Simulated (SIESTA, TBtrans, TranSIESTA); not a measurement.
# 11 atomic layers of GaAs(001), As-terminated, between Al(100) leads (relaxed at zero bias, lead layers held): electron transport, part 3 of 4

Aim: how much does the transmission of 11 atomic layers of GaAs(001), As-terminated, between Al(100) leads (relaxed at zero bias, lead layers held) hang on the level of theory, and what does each level cost? The current runs along the third cell vector; the first and last atoms are layers of the leads.

SIESTA 5.4.2, TranSIESTA 5.4.2 and TBtrans 5.4.2; PBE, numerical atomic orbitals (DZP), PseudoDojo norm-conserving files converted to PSML; other levels are named step by step (the session's first sound run).

So far, transmission at the Fermi level: step 5 (T(E) at 0 V) 0.0358. Also open channels of the lead: step 5 3.17.

## Step 6: Self-consistent junction, 0 V, case periodic cell

This step: PBE, numerical atomic orbitals (DZP), PseudoDojo norm-conserving files converted to PSML; periodic run of the junction (SIESTA 5.4.2).

Changed here: periodic cell. A periodic run needs no contour and no self-energies in its cycle; at zero bias it agrees with the open one where the leads screen well.

Contents of DEV.fdf:

```
SystemLabel DEV
NumberOfAtoms 37
NumberOfSpecies 3
%block ChemicalSpeciesLabel
  1 13 Al
  2 33 As
  3 31 Ga
%endblock ChemicalSpeciesLabel
LatticeConstant 1.0 Ang
%block LatticeVectors
  4.040000 0.000000 0.000000
  0.000000 4.040000 0.000000
  0.000000 0.000000 41.574798
%endblock LatticeVectors
AtomicCoordinatesFormat Ang
%block AtomicCoordinatesAndAtomicSpecies
  0.000000 0.000000 1.010000 1
  2.020000 2.020000 1.010000 1
  2.020000 0.000000 3.030000 1
  0.000000 2.020000 3.030000 1
  0.000000 0.000000 5.050000 1
  2.020000 2.020000 5.050000 1
  2.020000 0.000000 7.070000 1
  0.000000 2.020000 7.070000 1
  0.000000 0.000000 8.905680 1
  2.020000 2.020000 9.001085 1
  2.020000 -0.000000 10.766076 1
  -0.000000 2.020000 10.946999 1
  0.000002 0.000000 12.643014 2
  2.020001 -0.000000 14.186917 3
  2.020002 2.020001 15.590541 2
  -0.000005 2.020001 17.000628 3
  0.000005 -0.000001 18.391754 2
  2.020001 0.000001 19.777039 3
  2.020001 2.020002 21.164723 2
  0.000001 2.019998 22.553290 3
  -0.000003 0.000002 23.956597 2
  2.020002 -0.000001 25.367189 3
  2.020003 2.019998 26.918635 2
  2.020000 -0.000000 28.796144 1
  0.000000 2.020000 28.616652 1
  0.000000 0.000000 30.570980 1
  2.020000 2.020000 30.670156 1
  2.020000 0.000000 32.539417 1
  0.000000 2.020000 32.554793 1
  0.000000 0.000000 34.504798 1
  2.020000 2.020000 34.504798 1
  2.020000 0.000000 36.524798 1
  0.000000 2.020000 36.524798 1
  0.000000 0.000000 38.544798 1
  2.020000 2.020000 38.544798 1
  2.020000 0.000000 40.564798 1
  0.000000 2.020000 40.564798 1
%endblock AtomicCoordinatesAndAtomicSpecies
XC.Functional GGA
XC.Authors PBE
PAO.BasisSize DZP
PAO.EnergyShift 0.01 Ry
PAO.SplitNorm 0.15
Mesh.Cutoff 250 Ry
ElectronicTemperature 300 K
Spin non-polarized
MaxSCFIterations 200
SCF.MustConverge true
SCF.DM.Tolerance 0.0001
SCF.H.Tolerance 0.001 eV
SCF.Mixer.Method Pulay
SCF.Mixer.Weight 0.05
SCF.Mixer.History 10
WriteMullikenPop 1
%block kgrid.MonkhorstPack
  6 0 0 0.0
  0 6 0 0.0
  0 0 2 0.0
%endblock kgrid.MonkhorstPack
%block TS.Elecs
  Left
  Right
%endblock TS.Elecs
%block TS.Elec.Left
  HS ELEC.TSHS
  DM-init bulk
  chemical-potential Left
  semi-inf-direction -A3
  electrode-position 1
  bulk true
  Eta 0.0001 eV
  Out-of-core true
  tbt.Out-of-core false
%endblock TS.Elec.Left
%block TS.Elec.Right
  HS ELEC.TSHS
  DM-init bulk
  chemical-potential Right
  semi-inf-direction +A3
  electrode-position end -1
  bulk true
  Eta 0.0001 eV
  Out-of-core true
  tbt.Out-of-core false
%endblock TS.Elec.Right
%block TS.ChemPots
  Left
  Right
%endblock TS.ChemPots
%block TS.ChemPot.Left
  mu V/2
  contour.eq
    begin
      C-Left
      T-Left
    end
%endblock TS.ChemPot.Left
%block TS.Contour.C-Left
  part circle
  from -60.0 eV + V/2 to -10 kT + V/2
  points 40
  method g-legendre
%endblock TS.Contour.C-Left
%block TS.Contour.T-Left
  part tail
  from prev to inf
  points 10
  method g-fermi
%endblock TS.Contour.T-Left
%block TS.ChemPot.Right
  mu -V/2
  contour.eq
    begin
      C-Right
      T-Right
    end
%endblock TS.ChemPot.Right
%block TS.Contour.C-Right
  part circle
  from -60.0 eV - V/2 to -10 kT - V/2
  points 40
  method g-legendre
%endblock TS.Contour.C-Right
%block TS.Contour.T-Right
  part tail
  from prev to inf
  points 10
  method g-fermi
%endblock TS.Contour.T-Right
TS.Elecs.Neglect.Principal true
TS.Contours.Eq.Pole 2.5 eV
%block TS.Contours.nEq
  neq
%endblock TS.Contours.nEq
%block TS.Contour.nEq.neq
  part line
  from -|V|/2 - 5 kT to |V|/2 + 5 kT
  delta 0.02 eV
  method mid-rule
%endblock TS.Contour.nEq.neq
Diag.ParallelOverK true
SaveElectrostaticPotential true
DM.UseSaveDM true
SolutionMethod diagon
TS.HS.Save true
```

On the command line:

```
OMP_NUM_THREADS=1 mpirun -n 4 siesta DEV.fdf > periodic.scf0.out
```

What it wrote:

```text
[...]
initatomlists: Number of atoms, orbitals, and projectors:     37   536   666
siesta: k-grid: Number of k-points = 46
Attempting to read DM from file... Failed...
InitMesh: MESH = 40 x 40 x 400 = 640000
[...]
iscf     Eharris(eV)        E_KS(eV)     FreeEng(eV)     dDmax    Ef(eV) dHmax(eV)
[...]
scf:   25   -29349.935088   -29349.935087   -29349.960168  0.000116 -4.177190  0.001014
   scf:   26   -29349.935087   -29349.935087   -29349.960168  0.000027 -4.177150  0.001117
   scf:   27   -29349.935087   -29349.935087   -29349.960168  0.000018 -4.177117  0.001103
   scf:   28   -29349.935087   -29349.935087   -29349.960168  0.000017 -4.177086  0.000612
[...]
SCF Convergence by DM+H criterion
max |DM_out - DM_in|         :     0.0000173554
max |H_out - H_in|      (eV) :     0.0006121814
SCF cycle converged after 28 iterations
siesta:         Total =  -29349.935087
siesta:         Fermi =      -4.177086
Job completed
```

Run time: 5 min. Hardware: 4 MPI ranks of Arm Neoverse V1, shared host; peak memory 1.8 GiB.

Counted from each run's Fermi level, the end layer's on-site energies lie 0.065 eV from those of the bulk electrode, a step that scatters a little.

## Step 7: T(E) at 0 V, case periodic cell

This step: PBE, numerical atomic orbitals (DZP), PseudoDojo norm-conserving files converted to PSML; Hamiltonian of the periodic cell between leads' self-energies (TBtrans 5.4.2).

Contents of TBT.fdf:

```
TS.Voltage 0 eV
TBT.HS DEV.TSHS
%block TBT.k
  12 0 0 0.0
  0 12 0 0.0
  0 0 1 0.0
%endblock TBT.k
%block TBT.Contour.line
  from -0.62 eV to 0.62 eV
  delta 0.04 eV
  method mid-rule
%endblock TBT.Contour.line
TBT.T.Bulk true
TBT.DOS.Gf true
TBT.T.Eig 0
TBT.Elecs.Eta 0.0001 eV
%include DEV.fdf
```

On the command line:

```
OMP_NUM_THREADS=1 mpirun -n 4 tbtrans TBT.fdf > periodic.tbt0.out
```

What it wrote:

```text
[set-up: chosen lines alone; mixer, timer, moment and ruler lines and repeats of a warning are left out throughout]
                           *  WELCOME TO TBtrans  *
reinit: Reading from file TBT.fdf
reinit: System Label: DEV
tbt: Number of transport k-points = 74
tbt: Electronic temperature (reference)             =  300.0000 K
tbt: No applied bias
tbt:           >> Electrodes <<
tbt: >> Left
tbt:   Chemical shift                               =    0.000000 eV
tbt:   Electronic temperature                       =  300.000000 K
[...]
tbt:   Electronic temperature                       =  300.000000 K
tbt:   Electrode self-energy imaginary Eta          =  0.1000E-03 eV
ts:              >> TBtrans contour <<
 Left principal cell is perfect!
 Right principal cell is perfect!
Region (21): [A]-device
  [ 9 -- 29 ]
  [ 1 -- 8 ]
  [ 9 -- 14 ]
  [ 30 -- 37 ]
  [ 23 -- 29 ]
Region (4): [TRI] device region
tbt: [memory] sum of electrode and sparse: 25.405 MB
tbt: Estimated file size of DEV.TBT.nc: 4.725 MB
[...]
Currents (ensure entire Fermi function window):
Left -> Right, V [V] / I [A]:  0.00000     V /  0.00000     A
Left -> Right, V [V] / P [W]:  0.00000     V /  0.00000     W
```

It took 87 s on 4 MPI ranks; peak memory 0.27 GiB.

One spin. The transmission by energy, zero at the Fermi level:

```csv
energy (eV),transmission
-0.600,0.0190
-0.560,0.0166
-0.520,0.0177
-0.480,0.0188
-0.440,0.0219
-0.400,0.0320
-0.360,0.0346
-0.320,0.0371
-0.280,0.0422
-0.240,0.0493
-0.200,0.0524
-0.160,0.0536
-0.120,0.0415
-0.080,0.0373
-0.040,0.0344
0.000,0.0341
0.040,0.0345
0.080,0.0406
0.120,0.0655
0.160,0.0465
0.200,0.0443
0.240,0.0429
0.280,0.0466
0.320,0.0641
0.360,0.0685
0.400,0.0629
0.440,0.0607
0.480,0.0479
0.520,0.0553
0.560,0.0584
0.600,0.0638
```

The conductance is 0.0358 G0, 4.4 % under that of the case PBE, DZP. Per area that is a resistance of 0.0589 Ω µm².

## Step 8: Self-consistent junction, 0 V, case basis SZP, periodic cell

This step: PBE, numerical atomic orbitals (SZP), PseudoDojo norm-conserving files converted to PSML; periodic run of the junction (SIESTA 5.4.2).

Changed here: basis SZP, periodic cell. A smaller basis is cheaper as a rule and a larger one more complete; the conductance shows what that is worth. The electrode was run again at this level first.

Edit DEV.fdf of step 6 so:

```diff
@@ -56,3 +56,3 @@
 XC.Authors PBE
-PAO.BasisSize DZP
+PAO.BasisSize SZP
 PAO.EnergyShift 0.01 Ry
```

On the command line:

```
OMP_NUM_THREADS=1 mpirun -n 4 siesta DEV.fdf > szp.scf0.out
```

What it wrote:

```text
[...]
initatomlists: Number of atoms, orbitals, and projectors:     37   388   666
siesta: k-grid: Number of k-points = 46
Attempting to read DM from file... Failed...
InitMesh: MESH = 40 x 40 x 400 = 640000
[...]
iscf     Eharris(eV)        E_KS(eV)     FreeEng(eV)     dDmax    Ef(eV) dHmax(eV)
[...]
scf:   25   -29339.814531   -29339.814531   -29339.840227  0.000043 -4.168773  0.001185
   scf:   26   -29339.814531   -29339.814531   -29339.840227  0.000020 -4.168738  0.001072
   scf:   27   -29339.814531   -29339.814531   -29339.840228  0.000024 -4.168698  0.001197
   scf:   28   -29339.814532   -29339.814531   -29339.840228  0.000019 -4.168665  0.000999
[...]
SCF Convergence by DM+H criterion
max |DM_out - DM_in|         :     0.0000193583
max |H_out - H_in|      (eV) :     0.0009990320
SCF cycle converged after 28 iterations
siesta:         Total =  -29339.814531
siesta:         Fermi =      -4.168665
Job completed
```

The job ended after 2.7 min (4 MPI ranks; peak memory 1.5 GiB).

Counted from each run's Fermi level, the end layer's on-site energies lie 0.068 eV from those of the bulk electrode, a step that scatters a little. The largest force on an atom between the electrode layers is 0.43 eV/Å.

## Step 9: T(E) at 0 V, case basis SZP, periodic cell

This step: PBE, numerical atomic orbitals (SZP), PseudoDojo norm-conserving files converted to PSML; Hamiltonian of the periodic cell between leads' self-energies (TBtrans 5.4.2).

TBT.fdf is that of step 7.

On the command line:

```
OMP_NUM_THREADS=1 mpirun -n 4 tbtrans TBT.fdf > szp.tbt0.out
```

What it wrote:

```text
[set-up: chosen lines alone; mixer, timer, moment and ruler lines and repeats of a warning are left out throughout]
                           *  WELCOME TO TBtrans  *
reinit: Reading from file TBT.fdf
reinit: System Label: DEV
tbt: Number of transport k-points = 74
tbt: Electronic temperature (reference)             =  300.0000 K
tbt: No applied bias
tbt:           >> Electrodes <<
tbt: >> Left
tbt:   Chemical shift                               =    0.000000 eV
tbt:   Electronic temperature                       =  300.000000 K
[...]
tbt:   Electronic temperature                       =  300.000000 K
tbt:   Electrode self-energy imaginary Eta          =  0.1000E-03 eV
ts:              >> TBtrans contour <<
 Left principal cell is perfect!
 Right principal cell is perfect!
Region (21): [A]-device
  [ 9 -- 29 ]
  [ 1 -- 8 ]
  [ 9 -- 14 ]
  [ 30 -- 37 ]
  [ 23 -- 29 ]
Region (4): [TRI] device region
tbt: [memory] sum of electrode and sparse: 15.582 MB
tbt: Estimated file size of DEV.TBT.nc: 3.429 MB
[...]
Currents (ensure entire Fermi function window):
Left -> Right, V [V] / I [A]:  0.00000     V /  0.00000     A
Left -> Right, V [V] / P [W]:  0.00000     V /  0.00000     W
```

Elapsed: 33 s, on 4 MPI ranks; peak memory 0.26 GiB.

One spin. Table of transmission by energy, zero at the Fermi level:

| energy (eV) | transmission |
| --- | --- |
| -0.600 | 0.0186 |
| -0.560 | 0.0136 |
| -0.520 | 0.0144 |
| -0.480 | 0.0157 |
| -0.440 | 0.0176 |
| -0.400 | 0.0213 |
| -0.360 | 0.0248 |
| -0.320 | 0.0334 |
| -0.280 | 0.0372 |
| -0.240 | 0.0510 |
| -0.200 | 0.0473 |
| -0.160 | 0.0506 |
| -0.120 | 0.0413 |
| -0.080 | 0.0338 |
| -0.040 | 0.0306 |
| 0.000 | 0.0303 |
| 0.040 | 0.0309 |
| 0.080 | 0.0427 |
| 0.120 | 0.0394 |
| 0.160 | 0.0373 |
| 0.200 | 0.0410 |
| 0.240 | 0.0394 |
| 0.280 | 0.0428 |
| 0.320 | 0.0653 |
| 0.360 | 0.0624 |
| 0.400 | 0.0575 |
| 0.440 | 0.0567 |
| 0.480 | 0.0493 |
| 0.520 | 0.0504 |
| 0.560 | 0.0525 |
| 0.600 | 0.0571 |

The conductance is 0.0321 G0, 14 % under that of the case PBE, DZP. Per area that is a resistance of 0.0656 Ω µm².

## Step 10: Self-consistent junction, 0 V, case functional LDA, periodic cell

This step: LDA, numerical atomic orbitals (DZP), PseudoDojo norm-conserving files converted to PSML; periodic run of the junction (SIESTA 5.4.2).

Changed here: functional LDA, periodic cell. The functional moves the levels of the channel against the Fermi level. The electrode was run again at this level first.

Edit DEV.fdf of step 8 so:

```diff
@@ -54,5 +54,5 @@
 %endblock AtomicCoordinatesAndAtomicSpecies
-XC.Functional GGA
-XC.Authors PBE
-PAO.BasisSize SZP
+XC.Functional LDA
+XC.Authors PW92
+PAO.BasisSize DZP
 PAO.EnergyShift 0.01 Ry
```

On the command line:

```
OMP_NUM_THREADS=1 mpirun -n 4 siesta DEV.fdf > lda.scf0.out
```

What it wrote:

```text
[...]
initatomlists: Number of atoms, orbitals, and projectors:     37   536   666
siesta: k-grid: Number of k-points = 46
Attempting to read DM from file... Failed...
InitMesh: MESH = 40 x 40 x 400 = 640000
[...]
iscf     Eharris(eV)        E_KS(eV)     FreeEng(eV)     dDmax    Ef(eV) dHmax(eV)
[...]
scf:   21   -29351.750317   -29351.750315   -29351.775952  0.000063 -4.413815  0.002614
   scf:   22   -29351.750316   -29351.750316   -29351.775953  0.000049 -4.413755  0.002155
   scf:   23   -29351.750318   -29351.750317   -29351.775954  0.000075 -4.413656  0.001110
   scf:   24   -29351.750318   -29351.750317   -29351.775954  0.000034 -4.413620  0.000913
[...]
SCF Convergence by DM+H criterion
max |DM_out - DM_in|         :     0.0000335563
max |H_out - H_in|      (eV) :     0.0009132779
SCF cycle converged after 24 iterations
siesta:         Total =  -29351.750317
siesta:         Fermi =      -4.413620
Job completed
```

Wall time 4.2 min (4 MPI ranks); peak memory 1.8 GiB.

Counted from each run's Fermi level, the end layer's on-site energies lie 0.069 eV from those of the bulk electrode, a step that scatters a little.

## Step 11: Transmission at zero bias, case functional LDA, periodic cell

This step: LDA, numerical atomic orbitals (DZP), PseudoDojo norm-conserving files converted to PSML; Hamiltonian of the periodic cell between leads' self-energies (TBtrans 5.4.2).

TBT.fdf is that of step 9.

On the command line:

```
OMP_NUM_THREADS=1 mpirun -n 4 tbtrans TBT.fdf > lda.tbt0.out
```

What it wrote:

```text
[set-up: chosen lines alone; mixer, timer, moment and ruler lines and repeats of a warning are left out throughout]
                           *  WELCOME TO TBtrans  *
reinit: Reading from file TBT.fdf
reinit: System Label: DEV
tbt: Number of transport k-points = 74
tbt: Electronic temperature (reference)             =  300.0000 K
tbt: No applied bias
tbt:           >> Electrodes <<
tbt: >> Left
tbt:   Chemical shift                               =    0.000000 eV
tbt:   Electronic temperature                       =  300.000000 K
[...]
tbt:   Electronic temperature                       =  300.000000 K
tbt:   Electrode self-energy imaginary Eta          =  0.1000E-03 eV
ts:              >> TBtrans contour <<
 Left principal cell is perfect!
 Right principal cell is perfect!
Region (21): [A]-device
  [ 9 -- 29 ]
  [ 1 -- 8 ]
  [ 9 -- 14 ]
  [ 30 -- 37 ]
  [ 23 -- 29 ]
Region (4): [TRI] device region
tbt: [memory] sum of electrode and sparse: 25.388 MB
tbt: Estimated file size of DEV.TBT.nc: 4.725 MB
[...]
Currents (ensure entire Fermi function window):
Left -> Right, V [V] / I [A]:  0.00000     V /  0.00000     A
Left -> Right, V [V] / P [W]:  0.00000     V /  0.00000     W
```

Run time: 87 s. Hardware: 4 MPI ranks; peak memory 0.28 GiB.

One spin. The transmission by energy, zero at the Fermi level:

energy (eV), transmission and a bar from the least value:
```
   -0.600     0.0261 #
   -0.560     0.0260 #
   -0.480     0.0241 
   -0.440     0.0340 #####
   -0.360     0.0396 ########
   -0.320     0.0439 ##########
   -0.240     0.0586 ##################
   -0.200     0.0579 ##################
   -0.160     0.0668 ######################
   -0.080     0.0464 ############
   -0.040     0.0443 ###########
    0.000     0.0466 ############
    0.040     0.0439 ##########
    0.080     0.0515 ##############
    0.160     0.0658 ######################
    0.200     0.0619 ####################
    0.240     0.0504 ##############
    0.320     0.0764 ############################
    0.360     0.0811 ##############################
    0.440     0.0725 #########################
    0.480     0.0627 ####################
    0.560     0.0714 #########################
    0.600     0.0762 ###########################
```

The conductance is 0.0462 G0, 23 % over that of the case PBE, DZP. Per area that is a resistance of 0.0456 Ω µm².

## Step 12: The junction at zero bias

This step: PBE, numerical atomic orbitals (DZP), PseudoDojo norm-conserving files converted to PSML; periodic run of the junction (SIESTA 5.4.2).

 The transverse mesh named in this case acts in the transmission step alone.

Edit DEV.fdf of step 10 so:

```diff
@@ -54,4 +54,4 @@
 %endblock AtomicCoordinatesAndAtomicSpecies
-XC.Functional LDA
-XC.Authors PW92
+XC.Functional GGA
+XC.Authors PBE
 PAO.BasisSize DZP
```

On the command line:

```
OMP_NUM_THREADS=1 mpirun -n 4 siesta DEV.fdf > dense.scf0.out
```

What it wrote:

```text
[...]
initatomlists: Number of atoms, orbitals, and projectors:     37   536   666
siesta: k-grid: Number of k-points = 46
Attempting to read DM from file... Failed...
InitMesh: MESH = 40 x 40 x 400 = 640000
[...]
iscf     Eharris(eV)        E_KS(eV)     FreeEng(eV)     dDmax    Ef(eV) dHmax(eV)
[...]
scf:   25   -29349.935088   -29349.935087   -29349.960168  0.000116 -4.177190  0.001014
   scf:   26   -29349.935087   -29349.935087   -29349.960168  0.000027 -4.177150  0.001117
   scf:   27   -29349.935087   -29349.935087   -29349.960168  0.000018 -4.177117  0.001103
   scf:   28   -29349.935087   -29349.935087   -29349.960168  0.000017 -4.177086  0.000612
[...]
SCF Convergence by DM+H criterion
max |DM_out - DM_in|         :     0.0000173554
max |H_out - H_in|      (eV) :     0.0006121814
SCF cycle converged after 28 iterations
siesta:         Total =  -29349.935087
siesta:         Fermi =      -4.177086
Job completed
```

Run time: 5 min. Hardware: 4 MPI ranks; peak memory 1.8 GiB.

Counted from each run's Fermi level, the end layer's on-site energies lie 0.065 eV from those of the bulk electrode, a step that scatters a little.

(Continued in part 4 of 4.)

[Logs are printed without paths, hosts, clocks, repeated set-up lines and the standing remarks that a program may print on its own settings, such as how far it seeks lower states.]

[Hosts, paths, dates, database ids (printed as entryN), source tags and the programs' standing remarks are cut or masked in the printed files.]

[The hand estimate by Mott's formula is printed only where it lies within 25 % of the full integral.]
